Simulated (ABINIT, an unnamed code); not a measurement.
# Tc (P6_3/mmc): from the cell to the phonon bands, part 3 of 4

How does Tc (P6_3/mmc) vibrate, and is this structure a minimum?

ABINIT 10.8.3; DFT PBEsol, scalar-relativistic, plane waves, PseudoDojo norm-conserving pseudopotentials.

So far. Step 4 (Ground state): The cell stands at -0.64 GPa: the relaxation ran with a smoothed and higher cutoff, and the difference is a stress of the finite basis. Step 5 (Zone-centre response): The acoustic modes at Γ come out as far as 4.6 cm⁻¹ from zero, where they should vanish, a small numerical error. The relaxed cell has a = 2.727, c = 4.356 Å (conventional setting).

### Step 7. Dispersion

anaddb transforms the dynamical matrices to force constants and back along the path; points of the mesh come back as solved, but for the sum rule and, in polar crystals, the LO-TO term at Γ; the rest is interpolation.

anaddb.abi reads:

```
ddb_filepath "all_DDB"
output_file "anaddb.abo"
outdata_prefix "anaddb"
ifcflag 1
ngqpt 3 3 2
nqshft 1
q1shft 0.0 0.0 0.0
asr 1
chneut 0
dipdip 0
dipquad 0
quadquad 0
enunit 0
eivec 0
nph1l 93
qph1l 
    0.0 0.0 0.0 1.0
    0.05 0.0 0.0 1.0
    0.1 0.0 0.0 1.0
    0.15 0.0 0.0 1.0
    0.2 0.0 0.0 1.0
    0.25 0.0 0.0 1.0
    0.3 0.0 0.0 1.0
    0.35 0.0 0.0 1.0
    0.4 0.0 0.0 1.0
    0.45 0.0 0.0 1.0
    0.5 0.0 0.0 1.0
    0.48333333 0.03333333 0.0 1.0
    0.46666667 0.06666667 0.0 1.0
    0.45 0.1 0.0 1.0
    0.43333333 0.13333333 0.0 1.0
    0.41666667 0.16666667 0.0 1.0
    0.4 0.2 0.0 1.0
    0.38333333 0.23333333 0.0 1.0
    0.36666667 0.26666667 0.0 1.0
    0.35 0.3 0.0 1.0
    0.33333333 0.33333333 0.0 1.0
    0.3 0.3 0.0 1.0
    0.26666667 0.26666667 0.0 1.0
    0.23333333 0.23333333 0.0 1.0
    0.2 0.2 0.0 1.0
    0.16666667 0.16666667 0.0 1.0
    0.13333333 0.13333333 0.0 1.0
    0.1 0.1 0.0 1.0
    0.06666667 0.06666667 0.0 1.0
    0.03333333 0.03333333 0.0 1.0
    0.0 0.0 0.0 1.0
    0.0 0.0 0.05 1.0
    0.0 0.0 0.1 1.0
    0.0 0.0 0.15 1.0
    0.0 0.0 0.2 1.0
    0.0 0.0 0.25 1.0
    0.0 0.0 0.3 1.0
    0.0 0.0 0.35 1.0
    0.0 0.0 0.4 1.0
    0.0 0.0 0.45 1.0
    0.0 0.0 0.5 1.0
    0.05 0.0 0.5 1.0
    0.1 0.0 0.5 1.0
    0.15 0.0 0.5 1.0
    0.2 0.0 0.5 1.0
    0.25 0.0 0.5 1.0
    0.3 0.0 0.5 1.0
    0.35 0.0 0.5 1.0
    0.4 0.0 0.5 1.0
    0.45 0.0 0.5 1.0
    0.5 0.0 0.5 1.0
    0.48333333 0.03333333 0.5 1.0
    0.46666667 0.06666667 0.5 1.0
    0.45 0.1 0.5 1.0
    0.43333333 0.13333333 0.5 1.0
    0.41666667 0.16666667 0.5 1.0
    0.4 0.2 0.5 1.0
    0.38333333 0.23333333 0.5 1.0
    0.36666667 0.26666667 0.5 1.0
    0.35 0.3 0.5 1.0
    0.33333333 0.33333333 0.5 1.0
    0.3 0.3 0.5 1.0
    0.26666667 0.26666667 0.5 1.0
    0.23333333 0.23333333 0.5 1.0
    0.2 0.2 0.5 1.0
    0.16666667 0.16666667 0.5 1.0
    0.13333333 0.13333333 0.5 1.0
    0.1 0.1 0.5 1.0
    0.06666667 0.06666667 0.5 1.0
    0.03333333 0.03333333 0.5 1.0
    0.0 0.0 0.5 1.0
    0.5 0.0 0.5 1.0
    0.5 0.0 0.45 1.0
    0.5 0.0 0.4 1.0
    0.5 0.0 0.35 1.0
    0.5 0.0 0.3 1.0
    0.5 0.0 0.25 1.0
    0.5 0.0 0.2 1.0
    0.5 0.0 0.15 1.0
    0.5 0.0 0.1 1.0
    0.5 0.0 0.05 1.0
    0.5 0.0 0.0 1.0
    0.33333333 0.33333333 0.5 1.0
    0.33333333 0.33333333 0.45 1.0
    0.33333333 0.33333333 0.4 1.0
    0.33333333 0.33333333 0.35 1.0
    0.33333333 0.33333333 0.3 1.0
    0.33333333 0.33333333 0.25 1.0
    0.33333333 0.33333333 0.2 1.0
    0.33333333 0.33333333 0.15 1.0
    0.33333333 0.33333333 0.1 1.0
    0.33333333 0.33333333 0.05 1.0
    0.33333333 0.33333333 0.0 1.0
```

mrgddb.in reads:

```
all_DDB
merged
6
dfpt_gammao_DDB
dfpt_qo_DS1_DDB
dfpt_qo_DS2_DDB
dfpt_qo_DS3_DDB
dfpt_qo_DS4_DDB
dfpt_qo_DS5_DDB
```

On the command line:

```bash
mrgddb < mrgddb.in > mrgddb.log
OMP_NUM_THREADS=1 anaddb anaddb.abi > anaddb.log
```

anaddb.abo, the main output file:

```text
[banners, grids, parts of the stress and lines that vanish by symmetry left out]
-outvars_anaddb: echo values of input variables ----------------------

 Flags :
[...]
Phonon wavevector (reduced coordinates) :  0.00000  0.00000  0.00000
 Phonon energies in Hartree :
[...]
Phonon frequencies in cm-1    :
-  0.000000E+00  0.000000E+00  0.000000E+00  1.150235E+02  1.391222E+02
-  1.391222E+02
[...]
Phonon wavevector (reduced coordinates) :  0.05000  0.00000  0.00000
 Phonon energies in Hartree :
[...]
Phonon frequencies in cm-1    :
-  2.218148E+01  2.338886E+01  3.806583E+01  1.172738E+02  1.392576E+02
-  1.421071E+02
[...]
Phonon wavevector (reduced coordinates) :  0.10000  0.00000  0.00000
 Phonon energies in Hartree :
[...]
Phonon frequencies in cm-1    :
-  4.389547E+01  4.603319E+01  7.508654E+01  1.237193E+02  1.397025E+02
-  1.504858E+02
[...]
Phonon wavevector (reduced coordinates) :  0.15000  0.00000  0.00000
 Phonon energies in Hartree :
[...]
Phonon frequencies in cm-1    :
-  6.440827E+01  6.722935E+01  1.100491E+02  1.336667E+02  1.405546E+02
-  1.628306E+02
[...]
Phonon wavevector (reduced coordinates) :  0.20000  0.00000  0.00000
 Phonon energies in Hartree :
[...]
Phonon frequencies in cm-1    :
-  8.274133E+01  8.635304E+01  1.419179E+02  1.419947E+02  1.463435E+02
-  1.774491E+02
[...]
Phonon wavevector (reduced coordinates) :  0.25000  0.00000  0.00000
 Phonon energies in Hartree :
[...]
Phonon frequencies in cm-1    :
-  9.806909E+01  1.028937E+02  1.438332E+02  1.608080E+02  1.700155E+02
-  1.928208E+02
  Phonon wavevector (reduced coordinates) :  0.30000  0.00000  0.00000
 Phonon energies in Hartree :
[...]
Phonon frequencies in cm-1    :
-  1.101240E+02  1.164847E+02  1.462145E+02  1.756915E+02  1.932047E+02
-  2.078129E+02
  Phonon wavevector (reduced coordinates) :  0.35000  0.00000  0.00000
 Phonon energies in Hartree :
[...]
Phonon frequencies in cm-1    :
-  1.191100E+02  1.269296E+02  1.488101E+02  1.893421E+02  2.107178E+02
-  2.216403E+02
  Phonon wavevector (reduced coordinates) :  0.40000  0.00000  0.00000
 Phonon energies in Hartree :
[...]
Phonon frequencies in cm-1    :
-  1.253336E+02  1.342166E+02  1.512078E+02  2.002356E+02  2.224896E+02
-  2.331270E+02
  Phonon wavevector (reduced coordinates) :  0.45000  0.00000  0.00000
 Phonon energies in Hartree :
[...]
Phonon frequencies in cm-1    :
-  1.290035E+02  1.384795E+02  1.529167E+02  2.072305E+02  2.292762E+02
-  2.406426E+02
  Phonon wavevector (reduced coordinates) :  0.50000  0.00000  0.00000
 Phonon energies in Hartree :
[...]
Phonon frequencies in cm-1    :
-  1.302179E+02  1.398782E+02  1.535368E+02  2.096385E+02  2.315121E+02
-  2.432318E+02
  Phonon wavevector (reduced coordinates) :  0.48333  0.03333  0.00000
 Phonon energies in Hartree :
[...]
Phonon frequencies in cm-1    :
-  1.313937E+02  1.406743E+02  1.544223E+02  2.094208E+02  2.313863E+02
-  2.429817E+02
  Phonon wavevector (reduced coordinates) :  0.46667  0.06667  0.00000
 Phonon energies in Hartree :
[...]
Phonon frequencies in cm-1    :
-  1.347900E+02  1.429731E+02  1.569976E+02  2.087678E+02  2.310216E+02
-  2.422377E+02
  Phonon wavevector (reduced coordinates) :  0.45000  0.10000  0.00000
 Phonon energies in Hartree :
[...]
Phonon frequencies in cm-1    :
-  1.400492E+02  1.465224E+02  1.610324E+02  2.076792E+02  2.304562E+02
-  2.410199E+02
[...]
Phonon wavevector (reduced coordinates) :  0.10000  0.00000  0.50000
 Phonon energies in Hartree :
[...]
Phonon frequencies in cm-1    :
-  1.082198E+02  1.082198E+02  1.182139E+02  1.182139E+02  2.087393E+02
-  2.087393E+02
  Phonon wavevector (reduced coordinates) :  0.15000  0.00000  0.50000
 Phonon energies in Hartree :
[...]
Phonon frequencies in cm-1    :
-  1.156581E+02  1.156581E+02  1.340533E+02  1.340533E+02  2.056201E+02
-  2.056201E+02
  Phonon wavevector (reduced coordinates) :  0.20000  0.00000  0.50000
 Phonon energies in Hartree :
[...]
Phonon frequencies in cm-1    :
-  1.243498E+02  1.243498E+02  1.486959E+02  1.486959E+02  2.029225E+02
-  2.029225E+02
  Phonon wavevector (reduced coordinates) :  0.25000  0.00000  0.50000
 Phonon energies in Hartree :
[...]
Phonon frequencies in cm-1    :
-  1.332640E+02  1.332640E+02  1.559888E+02  1.559888E+02  2.045567E+02
-  2.045567E+02
  Phonon wavevector (reduced coordinates) :  0.30000  0.00000  0.50000
 Phonon energies in Hartree :
[...]
Phonon frequencies in cm-1    :
-  1.415588E+02  1.415588E+02  1.526030E+02  1.526030E+02  2.127713E+02
-  2.127713E+02
  Phonon wavevector (reduced coordinates) :  0.35000  0.00000  0.50000
 Phonon energies in Hartree :
[...]
Phonon frequencies in cm-1    :
-  1.428399E+02  1.428399E+02  1.485965E+02  1.485965E+02  2.233231E+02
-  2.233231E+02
[...]
Phonon wavevector (reduced coordinates) :  0.33333  0.33333  0.05000
 Phonon energies in Hartree :
[...]
Phonon frequencies in cm-1    :
-  1.714360E+02  1.853565E+02  1.853565E+02  1.929480E+02  2.283497E+02
-  2.283497E+02
  Phonon wavevector (reduced coordinates) :  0.33333  0.33333  0.00000
 Phonon energies in Hartree :
[...]
Phonon frequencies in cm-1    :
-  1.709377E+02  1.876752E+02  1.876752E+02  1.927590E+02  2.280861E+02
-  2.280861E+02
-
```

This step gave:

```yaml
lowest_frequency_on_the_path: 0 cm⁻¹
```

Anaddb. Phonon branches along the path, in cm⁻¹:

```
    point  branch 1  branch 2  branch 3  branch 4  branch 5  branch 6
        Γ         0         0         0       115       139       139
  halfway        98       103       144       161       170       193
        M       130       140       154       210       232       243
  halfway       154       156       172       204       229       237
        K       171       188       188       193       228       228
  halfway       117       120       152       168       186       200
        Γ         0         0         0       115       139       139
  halfway        56        56       130       130       145       174
        A       101       101       101       101       212       212
  halfway       133       133       156       156       205       205
        L       120       120       158       158       240       240
  halfway        99        99       176       176       234       234
        H        74        74       195       195       227       227
  halfway       140       140       157       157       207       207
        A       101       101       101       101       212       212
jump to L       120       120       158       158       240       240
  halfway       114       148       157       176       235       245
        M       130       140       154       210       232       243
jump to H        74        74       195       195       227       227
  halfway       140       140       181       196       229       229
        K       171       188       188       193       228       228
```

The phonon branches as a text plot (rows in cm⁻¹):

```
    240 |       ****                      ***            ****
    230 |      *********                 *   *****        *******
    220 |     **        *               *         *
    209 |    ** ***      *        ******           *  ***   *
    199 |      *   **  *         *             *    **     * ***
    189 |    **     *** * *      *            * *            ** *
    179 |   **     ** ** *                   *   *        *    *
    169 |         * *****  *                *     *             *
    158 |  *     * *   * ** *   *     *  ***       **    ****  *
    148 | * ***** *     * *  *         **                 **
    138 |****  ***       * ******    ****          * *   *  *
    128 | *   ****         **  *         *          * *    ** *
    117 |*   **              ** **  **    **      *  *    *
    107 |  * *                    ***       *         ** *
     97 |                 *       *          *   *      *
     87 |   *               *                                *
     77 | *                *     *            ***
     66 |  *                   *
     56 |                   *
     46 | *                 **  *
     36 |*
     26 |*                   * *
     15 |
      5 |                     *
         Γ      M    K        Γ   A       L    H       A|L M|H  K
```

All branches are real along the path.

### Step 8. Sums over the zone

Sums over the zone need many more wavevectors than were solved, so the interpolation is sampled on a dense mesh.

anaddb.abi reads:

```
ddb_filepath "all_DDB"
output_file "anaddb.abo"
outdata_prefix "anaddb"
ifcflag 1
ngqpt 3 3 2
nqshft 1
q1shft 0.0 0.0 0.0
asr 1
chneut 0
dipdip 0
dipquad 0
quadquad 0
prtdos 2
ng2qpt 19 19 10
dosdeltae 4.5563e-06
ntemper 11
temperinc 100.0
tempermin 0.0
```

On the command line:

```bash
OMP_NUM_THREADS=1 anaddb anaddb.abi > anaddb.log
```

anaddb.abo, the main output file:

```text
-outvars_anaddb: echo values of input variables ----------------------

 Flags :
     ifcflag         1
 Miscellaneous information :
         asr         1
      chneut         0
 Interatomic Force Constants Inputs :
      dipdip         0
     dipquad         0
    quadquad         0
      ifcana         0
      ifcout         0
 Description of grid 1 :
        brav         1
       ngqpt         3         3         2
      nqshft         1
      q1shft
                     0.00000000E+00  0.00000000E+00  0.00000000E+00
 Phonon DOS information :
   dosdeltae  4.55630000E-06
    dossmear  4.55633525E-06
 Description of grid 2 (Fourier interp. or BZ sampling):
      ng2qpt        19        19        10
      ngrids         4
      q2shft         0.00000000E+00  0.00000000E+00  0.00000000E+00

================================================================================

 read the DDB information and perform some checks

  ==== Info on the Cryst% object ====
 Real(R)+Recip(G) space primitive vectors, cartesian coordinates (Bohr,Bohr^-1):
 R(1)=  5.1530418  0.0000000  0.0000000  G(1)=  0.1940601  0.1120407  0.0000000
 R(2)= -2.5765209  4.4626651  0.0000000  G(2)=  0.0000000  0.2240813  0.0000000
 R(3)=  0.0000000  0.0000000  8.2309177  G(3)=  0.0000000  0.0000000  0.1214931
 Unit cell volume ucvol=  1.8928065E+02 bohr^3
 Angles (23,13,12)=  9.00000000E+01  9.00000000E+01  1.20000000E+02 degrees
 Time-reversal symmetry is present
 Reduced atomic positions [iatom, xred, symbol]:
    1)    0.3333333  0.6666667  0.2500000  Tc
    2)    0.6666667  0.3333333  0.7500000  Tc

 DDB file with 6 blocks has been read.

================================================================================

 Calculation of the interatomic forces

       Homogeneous q point set in the B.Z.
 Grid q points  :       18
  1)   0.00000000E+00  0.00000000E+00  0.00000000E+00
  2)   3.33333333E-01  0.00000000E+00  0.00000000E+00
  3)  -3.33333333E-01  0.00000000E+00  0.00000000E+00
  4)   0.00000000E+00  3.33333333E-01  0.00000000E+00
  5)   3.33333333E-01  3.33333333E-01  0.00000000E+00
  6)  -3.33333333E-01  3.33333333E-01  0.00000000E+00
  7)   0.00000000E+00 -3.33333333E-01  0.00000000E+00
  8)   3.33333333E-01 -3.33333333E-01  0.00000000E+00
  9)  -3.33333333E-01 -3.33333333E-01  0.00000000E+00
 10)   0.00000000E+00  0.00000000E+00  5.00000000E-01
 11)   3.33333333E-01  0.00000000E+00  5.00000000E-01
 12)  -3.33333333E-01  0.00000000E+00  5.00000000E-01
 13)   0.00000000E+00  3.33333333E-01  5.00000000E-01
 14)   3.33333333E-01  3.33333333E-01  5.00000000E-01
 15)  -3.33333333E-01  3.33333333E-01  5.00000000E-01
 16)   0.00000000E+00 -3.33333333E-01  5.00000000E-01
 17)   3.33333333E-01 -3.33333333E-01  5.00000000E-01
 18)  -3.33333333E-01 -3.33333333E-01  5.00000000E-01

 The interatomic forces have been obtained

================================================================================

 Calculation of phonon density of states

 Average speed of sound partial sums:     0.1783927224E-02 (at units)
-                                   =           3.9027 [km/s]

 Debye frequency from partial sums:     0.1211040640E-02 (Ha)
-                                 =     0.7968264629E+01 (THz)
-Debye temperature from partial sums:     0.3824163883E+03 (K)

 Average speed of sound:     0.1767663803E-02 (at units)
-                      =           3.8671 [km/s]

 Debye frequency from DOS:     0.1200000020E-02 (Ha)
-                        =     0.7895620836E+01 (THz)
-Debye temperature from DOS:     0.3789300361E+03 (K)

-
```

This step gave:

```yaml
share_of_modes_beyond_3i_cm_minus1_on_the_dense_interpolated_mesh: 0
zero_point_energy_per_atom: 30.96 meV
heat_capacity_at_300_k: 23.59 J/(mol atoms K)
vibrational_entropy_at_300_k: 32.15 J/(mol atoms K)
```

The phonon density of states has structure finer than the step of the table below, so its rows give means over 10 cm⁻¹, whole bins alone (the curve runs from -30 to 258 cm⁻¹). Peaks (cm⁻¹: height): 158.0: 0.0772, 203.0: 0.0470, 228.0: 0.113.

Tetrahedra. Phonon density of states against wavenumber; means over each step:

| wavenumber (cm⁻¹) | phonon density of states (1/cm⁻¹/cell) |
| --- | --- |
| 0 | 1.5e-6 |
| 10 | 3.6e-5 |
| 20 | 1.4e-4 |
| 30 | 4.2e-4 |
| 40 | 7.8e-4 |
| 50 | 0.00133 |
| 60 | 0.00204 |
| 70 | 0.00308 |
| 80 | 0.00501 |
| 90 | 0.00849 |
| 100 | 0.0131 |
| 110 | 0.0228 |
| 120 | 0.0380 |
| 130 | 0.0501 |
| 140 | 0.0576 |
| 150 | 0.0576 |
| 160 | 0.0660 |
| 170 | 0.0439 |
| 180 | 0.0333 |
| 190 | 0.0297 |
| 200 | 0.0284 |
| 210 | 0.0231 |
| 220 | 0.0293 |
| 230 | 0.0662 |
| 240 | 0.0212 |
| 250 | 0 |

Harmonic thermodynamic functions per atom, summed over the density of states scaled to three modes an atom; melting is ignored. Thermodynamic functions:

```csv
T (K),F_vib (meV/atom),S (J/mol-atom/K),C_V (J/mol-atom/K)
0,30.96,0,0
50,30.73,1.944,5.791
100,27.87,9.425,15.8
200,10.7,22.86,22.05
300,-18.07,32.15,23.59
400,-55.11,39.02,24.17
500,-98.47,44.45,24.44
600,-146.9,48.92,24.59
700,-199.6,52.72,24.69
800,-256,56.02,24.75
900,-315.6,58.94,24.79
1000,-378.1,61.55,24.82
```

At 300 K the heat capacity has reached 95 % of the Dulong-Petit value.

(Continued in part 4 of 4.)

[Host names and launcher messages were left out of these logs when they were recorded.]

[Logs are printed without paths, hosts, clocks, repeated set-up lines and the standing remarks that a program may print on its own settings, such as how far it seeks lower states.]

[Hosts, paths, dates, database ids (printed as entryN), source tags and the programs' standing remarks are cut or masked in the printed files.]
